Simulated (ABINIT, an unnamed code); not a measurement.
# CeSnS3 (Pm-3m): zone-centre phonons, part 4 of 5

Which modes does CeSnS3 (Pm-3m) have at the zone centre?

ABINIT 10.8.3; DFT PBE, scalar-relativistic, plane waves, PseudoDojo norm-conserving, 4f in core pseudopotentials.

So far. Step 4 (Zone-centre response): The acoustic modes at Γ come out as far as 1.9 cm⁻¹ from zero, where they should vanish, a small numerical error. The lowest optical mode is imaginary, 135i cm⁻¹, an instability at this level and on this k mesh. Step 5 (Modes with the sum rule): The rule moves no optical mode by more than 0.2 cm⁻¹. The relaxed cell has a = 5.502 Å (conventional setting).

The structure was built from a prototype and need not be the compound's stable phase.

## (6) Sum rules set otherwise (asr 0)

Without the rule the raw error of the acoustic modes shows.

The input, anaddb.abi:

```
ddb_filepath "gamma_DDB"
output_file "anaddb.abo"
outdata_prefix "anaddb"
asr 0
chneut 0
enunit 2
eivec 1
nph1l 1
qph1l 0.0 0.0 0.0 1.0
```

The input, mrgddb.in:

```
gamma_DDB
merged
2
dfpt_gammao_DDB
gso_DDB
```

Launch:

```sh
$ mrgddb < mrgddb.in > mrgddb.log
$ OMP_NUM_THREADS=1 anaddb anaddb.abi > anaddb.log
```

anaddb.abo, the main output file:

```text
-outvars_anaddb: echo values of input variables ----------------------

 Miscellaneous information :
      enunit         2
       eivec         1
      chneut         0
 First list of wavevector (reduced coord.) :
       nph1l         1
       qph1l
                     0.00000000E+00  0.00000000E+00  0.00000000E+00    1.000E+00

================================================================================

 read the DDB information and perform some checks

  ==== Info on the Cryst% object ====
 Real(R)+Recip(G) space primitive vectors, cartesian coordinates (Bohr,Bohr^-1):
 R(1)= 10.3971042  0.0000000  0.0000000  G(1)=  0.0961806  0.0000000  0.0000000
 R(2)=  0.0000000 10.3971042  0.0000000  G(2)=  0.0000000  0.0961806  0.0000000
 R(3)=  0.0000000  0.0000000 10.3971042  G(3)=  0.0000000  0.0000000  0.0961806
 Unit cell volume ucvol=  1.1239246E+03 bohr^3
 Angles (23,13,12)=  9.00000000E+01  9.00000000E+01  9.00000000E+01 degrees
 Time-reversal symmetry is present
 Reduced atomic positions [iatom, xred, symbol]:
    1)    0.0000000  0.0000000  0.0000000  Sn
    2)    0.5000000  0.5000000  0.5000000  Ce
    3)    0.5000000  0.5000000  0.0000000   S
    4)    0.5000000  0.0000000  0.5000000   S
    5)    0.0000000  0.5000000  0.5000000   S

 DDB file with 3 blocks has been read.

================================================================================

 Treat the first list of vectors

  Phonon wavevector (reduced coordinates) :  0.00000  0.00000  0.00000
 Phonon energies in Hartree :
  -6.162500E-04 -6.162500E-04 -6.162500E-04 -5.793084E-04 -5.793084E-04
  -5.793084E-04 -1.029285E-04 -1.029285E-04 -1.029285E-04 -8.646342E-06
  -8.646342E-06 -8.646341E-06  1.490753E-03  1.490753E-03  1.490753E-03
 Phonon energies in meV     :
- -1.676902E+01 -1.676902E+01 -1.676902E+01 -1.576379E+01 -1.576379E+01
- -1.576379E+01 -2.800828E+00 -2.800828E+00 -2.800828E+00 -2.352790E-01
- -2.352789E-01 -2.352789E-01  4.056547E+01  4.056547E+01  4.056547E+01
 Phonon frequencies in cm-1    :
- -1.352512E+02 -1.352512E+02 -1.352512E+02 -1.271435E+02 -1.271435E+02
- -1.271435E+02 -2.259020E+01 -2.259020E+01 -2.259020E+01 -1.897653E+00
- -1.897653E+00 -1.897653E+00  3.271826E+02  3.271826E+02  3.271826E+02
 Phonon frequencies in Thz     :
- -4.054730E+00 -4.054730E+00 -4.054730E+00 -3.811666E+00 -3.811666E+00
- -3.811666E+00 -6.772372E-01 -6.772372E-01 -6.772372E-01 -5.689020E-02
- -5.689020E-02 -5.689019E-02  9.808686E+00  9.808686E+00  9.808686E+00
 Phonon energies in Kelvin  :
- -1.945964E+02 -1.945964E+02 -1.945964E+02 -1.829311E+02 -1.829311E+02
- -1.829311E+02 -3.250226E+01 -3.250226E+01 -3.250226E+01 -2.730299E+00
- -2.730299E+00 -2.730299E+00  4.707427E+02  4.707427E+02  4.707427E+02

 Eigendisplacements
 (will be given, for each mode : in cartesian coordinates
   for each atom the real part of the displacement vector,
   then the imaginary part of the displacement vector - absolute values smaller than 1.0d-7 are set to zero)
  Mode number    1   Energy   -6.162500E-04
 Attention : low frequency mode.
   (Could be unstable or acoustic mode)
-  1  0.00000000E+00  0.00000000E+00  1.26666590E-03
-     0.00000000E+00  0.00000000E+00  0.00000000E+00
-  2  0.00000000E+00  0.00000000E+00  5.84641844E-05
-     0.00000000E+00  0.00000000E+00  0.00000000E+00
-  3  0.00000000E+00  0.00000000E+00 -2.26814572E-04
-     0.00000000E+00  0.00000000E+00  0.00000000E+00
-  4  0.00000000E+00  0.00000000E+00 -2.35602709E-03
-     0.00000000E+00  0.00000000E+00  0.00000000E+00
-  5  0.00000000E+00  0.00000000E+00 -2.35602709E-03
-     0.00000000E+00  0.00000000E+00  0.00000000E+00
  Mode number    2   Energy   -6.162500E-04
 Attention : low frequency mode.
   (Could be unstable or acoustic mode)
-  1  0.00000000E+00  1.26666590E-03  0.00000000E+00
-     0.00000000E+00  0.00000000E+00  0.00000000E+00
-  2  0.00000000E+00  5.84641844E-05  0.00000000E+00
-     0.00000000E+00  0.00000000E+00  0.00000000E+00
-  3  0.00000000E+00 -2.35602709E-03  0.00000000E+00
-     0.00000000E+00  0.00000000E+00  0.00000000E+00
-  4  0.00000000E+00 -2.26814572E-04  0.00000000E+00
-     0.00000000E+00  0.00000000E+00  0.00000000E+00
-  5  0.00000000E+00 -2.35602709E-03  0.00000000E+00
-     0.00000000E+00  0.00000000E+00  0.00000000E+00
  Mode number    3   Energy   -6.162500E-04
 Attention : low frequency mode.
   (Could be unstable or acoustic mode)
-  1  1.26666590E-03  0.00000000E+00  0.00000000E+00
-     0.00000000E+00  0.00000000E+00  0.00000000E+00
-  2  5.84641844E-05  0.00000000E+00  0.00000000E+00
-     0.00000000E+00  0.00000000E+00  0.00000000E+00
-  3 -2.35602709E-03  0.00000000E+00  0.00000000E+00
-     0.00000000E+00  0.00000000E+00  0.00000000E+00
-  4 -2.35602709E-03  0.00000000E+00  0.00000000E+00
-     0.00000000E+00  0.00000000E+00  0.00000000E+00
-  5 -2.26814572E-04  0.00000000E+00  0.00000000E+00
-     0.00000000E+00  0.00000000E+00  0.00000000E+00
  Mode number    4   Energy   -5.793084E-04
 Attention : low frequency mode.
   (Could be unstable or acoustic mode)
-  1  0.00000000E+00  0.00000000E+00  0.00000000E+00
-     0.00000000E+00  0.00000000E+00  0.00000000E+00
-  2  0.00000000E+00  0.00000000E+00  0.00000000E+00
-     0.00000000E+00  0.00000000E+00  0.00000000E+00
-  3  0.00000000E+00  0.00000000E+00  0.00000000E+00
-     0.00000000E+00  0.00000000E+00  0.00000000E+00
-  4  0.00000000E+00  0.00000000E+00 -2.92470830E-03
-     0.00000000E+00  0.00000000E+00  0.00000000E+00
-  5  0.00000000E+00  0.00000000E+00  2.92470830E-03
-     0.00000000E+00  0.00000000E+00  0.00000000E+00
  Mode number    5   Energy   -5.793084E-04
 Attention : low frequency mode.
   (Could be unstable or acoustic mode)
-  1  0.00000000E+00  0.00000000E+00  0.00000000E+00
-     0.00000000E+00  0.00000000E+00  0.00000000E+00
-  2  0.00000000E+00  0.00000000E+00  0.00000000E+00
-     0.00000000E+00  0.00000000E+00  0.00000000E+00
-  3  0.00000000E+00 -2.92470830E-03  0.00000000E+00
-     0.00000000E+00  0.00000000E+00  0.00000000E+00
-  4  0.00000000E+00  0.00000000E+00  0.00000000E+00
-     0.00000000E+00  0.00000000E+00  0.00000000E+00
-  5  0.00000000E+00  2.92470830E-03  0.00000000E+00
-     0.00000000E+00  0.00000000E+00  0.00000000E+00
  Mode number    6   Energy   -5.793084E-04
 Attention : low frequency mode.
   (Could be unstable or acoustic mode)
-  1  0.00000000E+00  0.00000000E+00  0.00000000E+00
-     0.00000000E+00  0.00000000E+00  0.00000000E+00
-  2  0.00000000E+00  0.00000000E+00  0.00000000E+00
-     0.00000000E+00  0.00000000E+00  0.00000000E+00
-  3  2.92470830E-03  0.00000000E+00  0.00000000E+00
-     0.00000000E+00  0.00000000E+00  0.00000000E+00
-  4 -2.92470830E-03  0.00000000E+00  0.00000000E+00
-     0.00000000E+00  0.00000000E+00  0.00000000E+00
-  5  0.00000000E+00  0.00000000E+00  0.00000000E+00
-     0.00000000E+00  0.00000000E+00  0.00000000E+00
  Mode number    7   Energy   -1.029285E-04
 Attention : low frequency mode.
   (Could be unstable or acoustic mode)
-  1  0.00000000E+00  0.00000000E+00  1.19069312E-03
-     0.00000000E+00  0.00000000E+00  0.00000000E+00
-  2  0.00000000E+00  0.00000000E+00 -1.36809661E-03
-     0.00000000E+00  0.00000000E+00  0.00000000E+00
-  3  0.00000000E+00  0.00000000E+00 -9.97600129E-04
-     0.00000000E+00  0.00000000E+00  0.00000000E+00
-  4  0.00000000E+00  0.00000000E+00  1.15878210E-03
-     0.00000000E+00  0.00000000E+00  0.00000000E+00
-  5  0.00000000E+00  0.00000000E+00  1.15878210E-03
-     0.00000000E+00  0.00000000E+00  0.00000000E+00
  Mode number    8   Energy   -1.029285E-04
 Attention : low frequency mode.
   (Could be unstable or acoustic mode)
-  1  0.00000000E+00  1.19069312E-03  0.00000000E+00
-     0.00000000E+00  0.00000000E+00  0.00000000E+00
-  2  0.00000000E+00 -1.36809661E-03  0.00000000E+00
-     0.00000000E+00  0.00000000E+00  0.00000000E+00
-  3  0.00000000E+00  1.15878210E-03  0.00000000E+00
-     0.00000000E+00  0.00000000E+00  0.00000000E+00
-  4  0.00000000E+00 -9.97600129E-04  0.00000000E+00
-     0.00000000E+00  0.00000000E+00  0.00000000E+00
-  5  0.00000000E+00  1.15878210E-03  0.00000000E+00
-     0.00000000E+00  0.00000000E+00  0.00000000E+00
  Mode number    9   Energy   -1.029285E-04
 Attention : low frequency mode.
   (Could be unstable or acoustic mode)
-  1  1.19069312E-03  0.00000000E+00  0.00000000E+00
-     0.00000000E+00  0.00000000E+00  0.00000000E+00
-  2 -1.36809661E-03  0.00000000E+00  0.00000000E+00
-     0.00000000E+00  0.00000000E+00  0.00000000E+00
-  3  1.15878210E-03  0.00000000E+00  0.00000000E+00
-     0.00000000E+00  0.00000000E+00  0.00000000E+00
-  4  1.15878210E-03  0.00000000E+00  0.00000000E+00
-     0.00000000E+00  0.00000000E+00  0.00000000E+00
-  5 -9.97600129E-04  0.00000000E+00  0.00000000E+00
-     0.00000000E+00  0.00000000E+00  0.00000000E+00
  Mode number   10   Energy   -8.646342E-06
 Attention : low frequency mode.
   (Could be unstable or acoustic mode)
-  1  0.00000000E+00  0.00000000E+00 -1.26436104E-03
-     0.00000000E+00  0.00000000E+00  0.00000000E+00
-  2  0.00000000E+00  0.00000000E+00 -1.21839022E-03
-     0.00000000E+00  0.00000000E+00  0.00000000E+00
-  3  0.00000000E+00  0.00000000E+00 -1.22518086E-03
-     0.00000000E+00  0.00000000E+00  0.00000000E+00
-  4  0.00000000E+00  0.00000000E+00 -1.26532659E-03
-     0.00000000E+00  0.00000000E+00  0.00000000E+00
-  5  0.00000000E+00  0.00000000E+00 -1.26532659E-03
-     0.00000000E+00  0.00000000E+00  0.00000000E+00
  Mode number   11   Energy   -8.646342E-06
 Attention : low frequency mode.
   (Could be unstable or acoustic mode)
-  1  0.00000000E+00  1.26436104E-03  0.00000000E+00
-     0.00000000E+00  0.00000000E+00  0.00000000E+00
-  2  0.00000000E+00  1.21839022E-03  0.00000000E+00
-     0.00000000E+00  0.00000000E+00  0.00000000E+00
-  3  0.00000000E+00  1.26532659E-03  0.00000000E+00
-     0.00000000E+00  0.00000000E+00  0.00000000E+00
-  4  0.00000000E+00  1.22518086E-03  0.00000000E+00
-     0.00000000E+00  0.00000000E+00  0.00000000E+00
-  5  0.00000000E+00  1.26532659E-03  0.00000000E+00
-     0.00000000E+00  0.00000000E+00  0.00000000E+00
  Mode number   12   Energy   -8.646341E-06
 Attention : low frequency mode.
   (Could be unstable or acoustic mode)
-  1  1.26436104E-03  0.00000000E+00  0.00000000E+00
-     0.00000000E+00  0.00000000E+00  0.00000000E+00
-  2  1.21839022E-03  0.00000000E+00  0.00000000E+00
-     0.00000000E+00  0.00000000E+00  0.00000000E+00
-  3  1.26532659E-03  0.00000000E+00  0.00000000E+00
-     0.00000000E+00  0.00000000E+00  0.00000000E+00
-  4  1.26532659E-03  0.00000000E+00  0.00000000E+00
-     0.00000000E+00  0.00000000E+00  0.00000000E+00
-  5  1.22518086E-03  0.00000000E+00  0.00000000E+00
-     0.00000000E+00  0.00000000E+00  0.00000000E+00
  Mode number   13   Energy    1.490753E-03
-  1  0.00000000E+00  0.00000000E+00  1.93766945E-05
-     0.00000000E+00  0.00000000E+00  0.00000000E+00
-  2  0.00000000E+00  0.00000000E+00  7.45406429E-04
-     0.00000000E+00  0.00000000E+00  0.00000000E+00
-  3  0.00000000E+00  0.00000000E+00 -3.81577230E-03
-     0.00000000E+00  0.00000000E+00  0.00000000E+00
-  4  0.00000000E+00  0.00000000E+00  2.43367256E-04
-     0.00000000E+00  0.00000000E+00  0.00000000E+00
-  5  0.00000000E+00  0.00000000E+00  2.43367256E-04
-     0.00000000E+00  0.00000000E+00  0.00000000E+00
  Mode number   14   Energy    1.490753E-03
-  1  0.00000000E+00 -1.93766945E-05  0.00000000E+00
-     0.00000000E+00  0.00000000E+00  0.00000000E+00
-  2  0.00000000E+00 -7.45406429E-04  0.00000000E+00
-     0.00000000E+00  0.00000000E+00  0.00000000E+00
-  3  0.00000000E+00 -2.43367256E-04  0.00000000E+00
-     0.00000000E+00  0.00000000E+00  0.00000000E+00
-  4  0.00000000E+00  3.81577230E-03  0.00000000E+00
-     0.00000000E+00  0.00000000E+00  0.00000000E+00
-  5  0.00000000E+00 -2.43367256E-04  0.00000000E+00
-     0.00000000E+00  0.00000000E+00  0.00000000E+00
  Mode number   15   Energy    1.490753E-03
-  1  1.93766945E-05  0.00000000E+00  0.00000000E+00
-     0.00000000E+00  0.00000000E+00  0.00000000E+00
-  2  7.45406429E-04  0.00000000E+00  0.00000000E+00
-     0.00000000E+00  0.00000000E+00  0.00000000E+00
-  3  2.43367256E-04  0.00000000E+00  0.00000000E+00
-     0.00000000E+00  0.00000000E+00  0.00000000E+00
-  4  2.43367256E-04  0.00000000E+00  0.00000000E+00
-     0.00000000E+00  0.00000000E+00  0.00000000E+00
-  5 -3.81577230E-03  0.00000000E+00  0.00000000E+00
-     0.00000000E+00  0.00000000E+00  0.00000000E+00

 Analysis of degeneracies and characters (maximum tolerance=1.00E-06 a.u.)
 For each vibration mode, or group of modes if degenerate,
 the characters are given for each symmetry operation (see the list in the log file).
 Symmetry characters of vibration mode #   1
       degenerate with vibration modes #   2 to    3
  3.0 -3.0 -1.0  1.0 -1.0  1.0 -1.0  1.0  1.0 -1.0 -1.0  1.0  1.0 -1.0 -1.0  1.0
  0.0 -0.0 -0.0  0.0  0.0 -0.0 -0.0  0.0  1.0 -1.0 -1.0  1.0 -1.0  1.0  1.0 -1.0
  0.0 -0.0  0.0 -0.0 -0.0  0.0 -0.0  0.0  1.0 -1.0  1.0 -1.0 -1.0  1.0 -1.0  1.0
 Symmetry characters of vibration mode #   4
       degenerate with vibration modes #   5 to    6
  3.0 -3.0 -1.0  1.0 -1.0  1.0 -1.0  1.0 -1.0  1.0  1.0 -1.0 -1.0  1.0  1.0 -1.0
  0.0 -0.0  0.0 -0.0 -0.0  0.0 -0.0  0.0 -1.0  1.0  1.0 -1.0  1.0 -1.0 -1.0  1.0
  0.0 -0.0 -0.0  0.0 -0.0  0.0  0.0 -0.0 -1.0  1.0 -1.0  1.0  1.0 -1.0  1.0 -1.0
 Symmetry characters of vibration mode #   7
       degenerate with vibration modes #   8 to    9
  3.0 -3.0 -1.0  1.0 -1.0  1.0 -1.0  1.0  1.0 -1.0 -1.0  1.0  1.0 -1.0 -1.0  1.0
 -0.0  0.0 -0.0  0.0  0.0 -0.0  0.0 -0.0  1.0 -1.0 -1.0  1.0 -1.0  1.0  1.0 -1.0
 -0.0  0.0  0.0 -0.0  0.0 -0.0 -0.0  0.0  1.0 -1.0  1.0 -1.0 -1.0  1.0 -1.0  1.0
 Symmetry characters of vibration mode #  10
       degenerate with vibration modes #  11 to   12
  3.0 -3.0 -1.0  1.0 -1.0  1.0 -1.0  1.0  1.0 -1.0 -1.0  1.0  1.0 -1.0 -1.0  1.0
  0.0 -0.0 -0.0  0.0  0.0 -0.0 -0.0  0.0  1.0 -1.0 -1.0  1.0 -1.0  1.0  1.0 -1.0
  0.0 -0.0  0.0 -0.0 -0.0  0.0 -0.0  0.0  1.0 -1.0  1.0 -1.0 -1.0  1.0 -1.0  1.0
 Symmetry characters of vibration mode #  13
       degenerate with vibration modes #  14 to   15
  3.0 -3.0 -1.0  1.0 -1.0  1.0 -1.0  1.0  1.0 -1.0 -1.0  1.0  1.0 -1.0 -1.0  1.0
  0.0 -0.0 -0.0  0.0 -0.0  0.0  0.0 -0.0  1.0 -1.0 -1.0  1.0 -1.0  1.0  1.0 -1.0
  0.0 -0.0 -0.0  0.0  0.0 -0.0 -0.0  0.0  1.0 -1.0  1.0 -1.0 -1.0  1.0 -1.0  1.0
-
```

Numbers from this step:

* lowest optical zone-centre mode: -135.2 cm⁻¹

Zone-centre frequencies as printed; negative means imaginary. Modes:

```tsv
mode	frequency (cm⁻¹)
1	-135.2
2	-135.2
3	-135.2
4	-127.1
5	-127.1
6	-127.1
7	-22.59
8	-22.59
9	-22.59
10	-1.9
11	-1.9
12	-1.9
13	327.2
14	327.2
15	327.2
```

(Part 4 of 5 ends here.)

[Host names and launcher messages were left out of these logs when they were recorded.]

[Logs are printed without paths, hosts, clocks, repeated set-up lines and the standing remarks that a program may print on its own settings, such as how far it seeks lower states.]

[Hosts, paths, dates, database ids (printed as entryN), source tags and the programs' standing remarks are cut or masked in the printed files.]
